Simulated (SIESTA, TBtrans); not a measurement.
## 17 atomic layers of CdS(001), S-terminated, between Ag(100) leads (relaxed at zero bias, lead layers held): electron transport

A study of how the conductance of 17 atomic layers of CdS(001), S-terminated, between Ag(100) leads (relaxed at zero bias, lead layers held) changes with the level of theory. The current runs along the third cell vector; the first and last atoms are layers of the leads.

Method: PBE, numerical atomic orbitals (DZP), PseudoDojo norm-conserving files converted to PSML; other levels are named step by step, in the first sound run; inputs show where later runs differ, in SIESTA 5.4.2 and TBtrans 5.4.2.

**1. Starting point**

The cell holds 43 atoms: 26 Ag, 9 S and 8 Cd. Cell: a = 4.150 Å, b = 4.150 Å, c = 51.982 Å, α = 90.0°, β = 90.0°, γ = 90.0°. Regions: left electrode layer, 8 atoms (8 Ag); scattering region, 27 atoms (10 Ag, 9 S and 8 Cd); right electrode layer, 8 atoms (8 Ag). The structure's axis is c.

**2. Relaxation with the leads held**

The cell was put together by a script, and a conductance hangs on how the channel binds, so the channel relaxes first, in a cell of fixed length. The input lists the atoms that are held; the electrode layers are among them, since they must match the electrode run.

Contents of RELAX.fdf:

```
SystemLabel RELAX
NumberOfAtoms 43
NumberOfSpecies 3
%block ChemicalSpeciesLabel
  1 47 Ag
  2 16 S
  3 48 Cd
%endblock ChemicalSpeciesLabel
LatticeConstant 1.0 Ang
%block LatticeVectors
  4.150000 0.000000 0.000000
  0.000000 4.150000 0.000000
  0.000000 0.000000 51.982097
%endblock LatticeVectors
AtomicCoordinatesFormat Ang
%block AtomicCoordinatesAndAtomicSpecies
  0.000000 0.000000 1.037500 1
  2.075000 2.075000 1.037500 1
  2.075000 0.000000 3.112500 1
  0.000000 2.075000 3.112500 1
  0.000000 0.000000 5.187500 1
  2.075000 2.075000 5.187500 1
  2.075000 0.000000 7.262500 1
  0.000000 2.075000 7.262500 1
  0.000000 0.000000 9.337500 1
  2.075000 2.075000 9.337500 1
  2.075000 0.000000 11.412500 1
  0.000000 2.075000 11.412500 1
  0.000000 0.000000 12.945724 2
  2.075000 0.000000 14.446702 3
  2.075000 2.075000 15.947680 2
  0.000000 2.075000 17.448658 3
  0.000000 0.000000 18.949636 2
  2.075000 0.000000 20.450614 3
  2.075000 2.075000 21.951592 2
  0.000000 2.075000 23.452570 3
  0.000000 0.000000 24.953548 2
  2.075000 0.000000 26.454527 3
  2.075000 2.075000 27.955505 2
  0.000000 2.075000 29.456483 3
  0.000000 0.000000 30.957461 2
  2.075000 0.000000 32.458439 3
  2.075000 2.075000 33.959417 2
  0.000000 2.075000 35.460395 3
  0.000000 0.000000 36.961373 2
  2.075000 0.000000 38.494597 1
  0.000000 2.075000 38.494597 1
  0.000000 0.000000 40.569597 1
  2.075000 2.075000 40.569597 1
  2.075000 0.000000 42.644597 1
  0.000000 2.075000 42.644597 1
  0.000000 0.000000 44.719597 1
  2.075000 2.075000 44.719597 1
  2.075000 0.000000 46.794597 1
  0.000000 2.075000 46.794597 1
  0.000000 0.000000 48.869597 1
  2.075000 2.075000 48.869597 1
  2.075000 0.000000 50.944597 1
  0.000000 2.075000 50.944597 1
%endblock AtomicCoordinatesAndAtomicSpecies
XC.Functional GGA
XC.Authors PBE
PAO.BasisSize DZP
PAO.EnergyShift 0.01 Ry
PAO.SplitNorm 0.15
Mesh.Cutoff 200 Ry
ElectronicTemperature 1200 K
Spin non-polarized
MaxSCFIterations 100
SCF.MustConverge false
SCF.DM.Tolerance 0.001
SCF.H.Tolerance 0.01 eV
SCF.Mixer.Method Pulay
SCF.Mixer.Weight 0.1
SCF.Mixer.History 8
WriteMullikenPop 1
%block kgrid.MonkhorstPack
  3 0 0 0.0
  0 3 0 0.0
  0 0 1 0.0
%endblock kgrid.MonkhorstPack
MD.TypeOfRun Broyden
MD.Steps 14
MD.MaxForceTol 0.1 eV/Ang
MD.MaxDispl 0.15 Ang
Geometry.Must.Converge false
WriteForces true
WriteMDXmol true
%block Geometry.Constraints
  atom [1 -- 8]
  atom [36 -- 43]
%endblock Geometry.Constraints
```

The run is started by

```sh
$ OMP_NUM_THREADS=1 mpirun -n 4 siesta RELAX.fdf > relax.out
```

The program printed:

```text
[set-up: chosen lines alone; mixer, timer, moment and ruler lines and repeats of a warning are left out throughout]
                           *  WELCOME TO SIESTA  *
reinit: Reading from file RELAX.fdf
reinit: System Label: RELAX
Semicore shell(s) with  8 electrons included in the valence for Ag
Semicore shell(s) with  8 electrons included in the valence for Cd
%block PAO.Basis                 # Define Basis set
# WARNING: This information might be incomplete!
Ag                    5                    # Species label, number of l-shells
 n=4   0   1                         # n, l, Nzeta
   2.481
   1.000
 n=5   0   2                         # n, l, Nzeta
   6.899      5.057
   1.000      1.000
 n=4   1   1                         # n, l, Nzeta
   2.799
   1.000
 n=5   1   1                         # n, l, Nzeta
   6.899
   1.000
 n=4   2   2                         # n, l, Nzeta
   4.369      2.859
   1.000      1.000
S                     2                    # Species label, number of l-shells
 n=3   0   2                         # n, l, Nzeta
   4.449      3.085
   1.000      1.000
 n=3   1   2 P   1                   # n, l, Nzeta, Polarization, NzetaPol
   5.501      3.851
   1.000      1.000
Cd                    5                    # Species label, number of l-shells
 n=4   0   1                         # n, l, Nzeta
   2.393
   1.000
 n=5   0   2                         # n, l, Nzeta
   6.588      4.810
   1.000      1.000
 n=4   1   1                         # n, l, Nzeta
   2.689
   1.000
 n=5   1   1                         # n, l, Nzeta
   6.588
   1.000
 n=4   2   2                         # n, l, Nzeta
   3.960      2.575
   1.000      1.000
%endblock PAO.Basis
siesta: System type = bulk
initatomlists: Number of atoms, orbitals, and projectors:     43   763   774
redata: Spin configuration                          = none
redata: Mesh Cutoff                                 =   200.0000 Ry
redata: Max. number of SCF Iter                     =      100
Total number of electrons:   708.000000
siesta: k-grid: Number of k-points = 5
  [ 1 -- 8 ]
  [ 36 -- 43 ]
                        Begin Broyden opt. move =      0
Attempting to read DM from file... Failed...
InitMesh: MESH = 36 x 36 x 450 = 583200
InitMesh: Mesh cutoff (required, used) =   200.000   207.119 Ry
[...]
iscf     Eharris(eV)        E_KS(eV)     FreeEng(eV)     dDmax    Ef(eV) dHmax(eV)
   scf:    1  -148380.342166  -149808.407188  -149808.838593  1.564902 -0.514024181.757073
   scf:    2   866422.495535   180335.805576   180335.003558 36.917628  1.186671**********
   scf:    3  -143830.667074  -150378.321646  -150378.935217 37.292628 -1.202580 64.832633
   scf:    4  -150437.900853  -150422.855947  -150423.400484  0.486902 -1.318780 57.083787
   scf:    5  -150410.735586  -150453.381177  -150453.807647  0.186192 -1.461940 25.817706
   scf:    6  -150502.126854  -150492.399181  -150492.888020  0.263742 -1.764317 23.022779
   scf:    7  -150498.863812  -150499.733092  -150500.217953  0.202811 -2.022401 24.821358
   scf:    8  -150503.335591  -150503.859534  -150504.346886  0.018501 -2.035832 16.298166
   scf:    9  -150508.182329  -150506.491620  -150506.960764  0.056182 -2.175017 12.235279
   scf:   10  -150507.451952  -150507.027099  -150507.494977  0.018404 -2.216305 10.712061
   scf:   11  -150508.374068  -150508.280021  -150508.743888  0.051475 -2.494091  4.038629
   scf:   12  -150508.902632  -150508.774209  -150509.243086  0.061055 -2.542477  2.115686
[... 79 or more further cycles, with the geometry moves between them ...]
   scf:    6  -150508.734371  -150508.540677  -150508.993692  0.004824 -2.792905  6.478913
   scf:    7  -150508.639206  -150508.593879  -150509.047231  0.001207 -2.787895  6.161005
   scf:    8  -150508.815774  -150508.708554  -150509.162958  0.001577 -2.775098  5.500446
   scf:    9  -150508.911529  -150508.813305  -150509.268349  0.003106 -2.749163  4.899840
   scf:   10  -150509.034144  -150508.929017  -150509.385198  0.002713 -2.721499  4.048464
   scf:   11  -150509.109610  -150509.170920  -150509.633953  0.013527 -2.585455  0.502048
   scf:   12  -150509.176907  -150509.176329  -150509.638768  0.001735 -2.600604  0.080784
   scf:   13  -150509.176607  -150509.176494  -150509.638943  0.000502 -2.601411  0.102486
   scf:   14  -150509.176501  -150509.176596  -150509.639300  0.001017 -2.597832  0.006731
   scf:   15  -150509.176591  -150509.176600  -150509.639317  0.000198 -2.598270  0.021420
   scf:   16  -150509.176569  -150509.176587  -150509.639325  0.000091 -2.597918  0.012280
   scf:   17  -150509.176551  -150509.176572  -150509.639327  0.000066 -2.597496  0.008009
SCF Convergence by DM+H criterion
max |DM_out - DM_in|         :     0.0000659140
max |H_out - H_in|      (eV) :     0.0080093228
SCF cycle converged after 17 iterations
[...]
siesta: E_KS(eV) =          -150509.1766
[...]
Max    0.096910    constrained
[...]
outcoor: Relaxed atomic coordinates (Ang):
[...]
siesta: Final energy (eV):
siesta:  Band Struct. =  -22236.236771
siesta:       Kinetic =   51867.601614
siesta:       Hartree =  399892.072812
siesta:         Edftu =       0.000000
siesta:       Eso     =       0.000000
siesta:    Ext. field =       0.000000
siesta:         Exch. =  -21189.660583
siesta:         Corr. =   -1249.058346
siesta:     Bulk bias =       0.000000
siesta:   Exch.-corr. =  -22438.718929
siesta:  Ion-electron = -854834.182841
siesta:       Ion-ion =  275004.050774
siesta:       Ekinion =       0.000000
siesta: D3 dispersion =       0.000000
siesta:         Total = -150509.176572
siesta:         Fermi =      -2.597496
[...]
WARNING: BASIS_ENTHALPY and BASIS_HARRIS_ENTHALPY files are deprecated. They will be removed in future releases.
[...]
Job completed
Job completed
```

It took 6.9 min on 4 MPI ranks of Arm Neoverse V1, shared host; peak memory 1.1 GiB.

Relaxation path:

```tsv
step	energy less that of the first step (eV)
1	0.0000
2	-0.0650
3	-0.2282
4	-0.2601
5	-0.2850
```

The atoms that moved most (Å):

```tsv
atom	dx	dy	dz	length
Ag31	0.000	0.000	0.159	0.159
Ag11	0.000	0.000	-0.158	0.158
Cd14	0.000	0.000	0.126	0.126
Cd28	0.000	0.000	-0.126	0.126
S13	0.000	0.000	0.124	0.124
S29	0.000	0.000	-0.123	0.123
S27	0.000	0.000	-0.067	0.067
S15	0.000	0.000	0.067	0.067
```

Numbers from this step:

| Property | Result |
| --- | --- |
| free energy | -150509.6393 eV |
| Fermi energy | -2.597 eV |
| orbitals | 763 |
| largest force component on a free atom | 0.09691 eV/Å |
| geometry steps | 6 |

The path lists 5 of the run's 6 geometries; the energy of the last one is missing from the table. From the first geometry to the last the energy changes by -0.302 eV.

**3. One principal layer of the lead**

This step: PBE, numerical atomic orbitals (DZP), PseudoDojo norm-conserving files converted to PSML; periodic bulk run (SIESTA 5.4.2).

System of this step: principal layer of the lead. The cell holds 8 atoms: 8 Ag. Cell: a = 4.150 Å, b = 4.150 Å, c = 8.300 Å, α = 90.0°, β = 90.0°, γ = 90.0°. The structure's axis is c.

First the electrode alone: a periodic run of one principal layer, saved for the self-energies. Its Fermi level is the reference for all that follows.

Contents of ELEC.fdf:

```
SystemLabel ELEC
NumberOfAtoms 8
NumberOfSpecies 3
%block ChemicalSpeciesLabel
  1 47 Ag
  2 16 S
  3 48 Cd
%endblock ChemicalSpeciesLabel
LatticeConstant 1.0 Ang
%block LatticeVectors
  4.150000 0.000000 0.000000
  0.000000 4.150000 0.000000
  0.000000 0.000000 8.300000
%endblock LatticeVectors
AtomicCoordinatesFormat Ang
%block AtomicCoordinatesAndAtomicSpecies
  0.000000 0.000000 1.037500 1
  2.075000 2.075000 1.037500 1
  2.075000 0.000000 3.112500 1
  0.000000 2.075000 3.112500 1
  0.000000 0.000000 5.187500 1
  2.075000 2.075000 5.187500 1
  2.075000 0.000000 7.262500 1
  0.000000 2.075000 7.262500 1
%endblock AtomicCoordinatesAndAtomicSpecies
XC.Functional GGA
XC.Authors PBE
PAO.BasisSize DZP
PAO.EnergyShift 0.01 Ry
PAO.SplitNorm 0.15
Mesh.Cutoff 300 Ry
ElectronicTemperature 300 K
Spin non-polarized
MaxSCFIterations 200
SCF.MustConverge true
SCF.DM.Tolerance 0.0001
SCF.H.Tolerance 0.001 eV
SCF.Mixer.Method Pulay
SCF.Mixer.Weight 0.05
SCF.Mixer.History 10
WriteMullikenPop 1
%block kgrid.MonkhorstPack
  6 0 0 0.0
  0 6 0 0.0
  0 0 12 0.0
%endblock kgrid.MonkhorstPack
Diag.ParallelOverK true
TS.HS.Save true
TS.DE.Save true
```

The run is started by

```sh
$ OMP_NUM_THREADS=1 mpirun -n 4 siesta ELEC.fdf > periodic.lead.out
```

The program printed:

```text
[set-up: chosen lines alone; mixer, timer, moment and ruler lines and repeats of a warning are left out throughout]
                           *  WELCOME TO SIESTA  *
reinit: Reading from file ELEC.fdf
reinit: System Label: ELEC
Semicore shell(s) with  8 electrons included in the valence for Ag
Semicore shell(s) with  8 electrons included in the valence for Cd
%block PAO.Basis                 # Define Basis set
# WARNING: This information might be incomplete!
Ag                    5                    # Species label, number of l-shells
 n=4   0   1                         # n, l, Nzeta
   2.481
   1.000
 n=5   0   2                         # n, l, Nzeta
   6.899      5.057
   1.000      1.000
 n=4   1   1                         # n, l, Nzeta
   2.799
   1.000
 n=5   1   1                         # n, l, Nzeta
   6.899
   1.000
 n=4   2   2                         # n, l, Nzeta
   4.369      2.859
   1.000      1.000
S                     2                    # Species label, number of l-shells
 n=3   0   2                         # n, l, Nzeta
   4.449      3.085
   1.000      1.000
 n=3   1   2 P   1                   # n, l, Nzeta, Polarization, NzetaPol
   5.501      3.851
   1.000      1.000
Cd                    5                    # Species label, number of l-shells
 n=4   0   1                         # n, l, Nzeta
   2.393
   1.000
 n=5   0   2                         # n, l, Nzeta
   6.588      4.810
   1.000      1.000
 n=4   1   1                         # n, l, Nzeta
   2.689
   1.000
 n=5   1   1                         # n, l, Nzeta
   6.588
   1.000
 n=4   2   2                         # n, l, Nzeta
   3.960      2.575
   1.000      1.000
%endblock PAO.Basis
siesta: System type = bulk
initatomlists: Number of atoms, orbitals, and projectors:      8   152   144
redata: Spin configuration                          = none
redata: Mesh Cutoff                                 =   300.0000 Ry
redata: Max. number of SCF Iter                     =      200
Total number of electrons:   152.000000
siesta: k-grid: Number of k-points = 240
Attempting to read DM from file... Failed...
InitMesh: MESH = 48 x 48 x 90 = 207360
InitMesh: Mesh cutoff (required, used) =   300.000   324.961 Ry
[...]
iscf     Eharris(eV)        E_KS(eV)     FreeEng(eV)     dDmax    Ef(eV) dHmax(eV)
   scf:    1   -33626.765966   -33702.367965   -33702.377704  1.337438 -0.231572 13.179161
   scf:    2   -33720.193649   -33711.501987   -33711.512047  0.179377 -0.526206 11.363731
   scf:    3   -33748.043763   -33737.054961   -33737.061455  0.850529 -1.933627  0.555335
   scf:    4   -33736.408120   -33736.864621   -33736.870431  0.087527 -2.103785  1.002022
   scf:    5   -33737.217442   -33737.090571   -33737.097038  0.108393 -2.141066  0.178286
   scf:    6   -33737.091818   -33737.094392   -33737.100808  0.011917 -2.100508  0.074583
   scf:    7   -33737.095800   -33737.095522   -33737.101974  0.007305 -2.106330  0.007786
mix: Pulay -- inversion failed, > SVD [rank/size] 3 / 6
   scf:    8   -33737.095524   -33737.095523   -33737.101975  0.000057 -2.106058  0.007202
   scf:    9   -33737.095532   -33737.095528   -33737.101979  0.000145 -2.106015  0.005878
   scf:   10   -33737.095534   -33737.095531   -33737.101982  0.000119 -2.105980  0.004802
   scf:   11   -33737.095535   -33737.095533   -33737.101983  0.000097 -2.105953  0.003923
   scf:   12   -33737.095536   -33737.095535   -33737.101985  0.000100 -2.105977  0.003268
   scf:   13   -33737.095541   -33737.095539   -33737.101987  0.000335 -2.105829  0.000022
   scf:   14   -33737.095539   -33737.095539   -33737.101987  0.000000 -2.105829  0.000021
SCF Convergence by DM+H criterion
max |DM_out - DM_in|         :     0.0000002941
max |H_out - H_in|      (eV) :     0.0000211428
SCF cycle converged after 14 iterations
[...]
siesta: E_KS(eV) =           -33737.0955
[...]
Max    0.000479    constrained
[...]
siesta: Final energy (eV):
siesta:  Band Struct. =   -4818.943454
siesta:       Kinetic =   11528.622797
siesta:       Hartree =    7948.866836
siesta:         Edftu =       0.000000
siesta:       Eso     =       0.000000
siesta:    Ext. field =       0.000000
siesta:         Exch. =   -4763.548441
siesta:         Corr. =    -275.729129
siesta:     Bulk bias =       0.000000
siesta:   Exch.-corr. =   -5039.277570
siesta:  Ion-electron =  -28027.602796
siesta:       Ion-ion =  -20147.704805
siesta:       Ekinion =       0.000000
siesta: D3 dispersion =       0.000000
siesta:         Total =  -33737.095539
siesta:         Fermi =      -2.105829
[...]
WARNING: BASIS_ENTHALPY and BASIS_HARRIS_ENTHALPY files are deprecated. They will be removed in future releases.
[...]
Mulliken Atomic Populations:
Atom #   charge [q] valence [e]  Species
     1    -0.000000   19.000000  Ag
     2     0.000000   19.000000  Ag
     3    -0.000000   19.000000  Ag
     4     0.000000   19.000000  Ag
     5    -0.000000   19.000000  Ag
     6     0.000000   19.000000  Ag
     7    -0.000000   19.000000  Ag
     8     0.000000   19.000000  Ag
--------------------
 Total     0.000000
[...]
Job completed
Job completed
```

Elapsed: 26 s, on 4 MPI ranks; peak memory 0.82 GiB.

This step gave:

```
free energy                                    : -33737.1020 eV
Fermi energy                                   : -2.106 eV
orbitals                                       : 152
largest coupling past the next principal layer : 0 eV
```

SIESTA lists orbital radii in bohr. The longest on the lead's atoms, 6.90 bohr, is 3.65 Å, so two such orbitals overlap up to 7.30 Å; the nearest atoms of layers two apart are 10.58 Å apart. The projectors of the pseudopotentials let the Hamiltonian reach a little farther than the overlap.

The open system couples each principal layer to its neighbours alone. The stored Hamiltonian has no element past the next layer.

(Continued in part 2 of 3.)

[Logs are printed without paths, hosts, clocks, repeated set-up lines and the standing remarks that a program may print on its own settings, such as how far it seeks lower states.]

[Hosts, paths, dates, database ids (printed as entryN), source tags and the programs' standing remarks are cut or masked in the printed files.]

[The hand estimate by Mott's formula is printed only where it lies within 25 % of the full integral.]
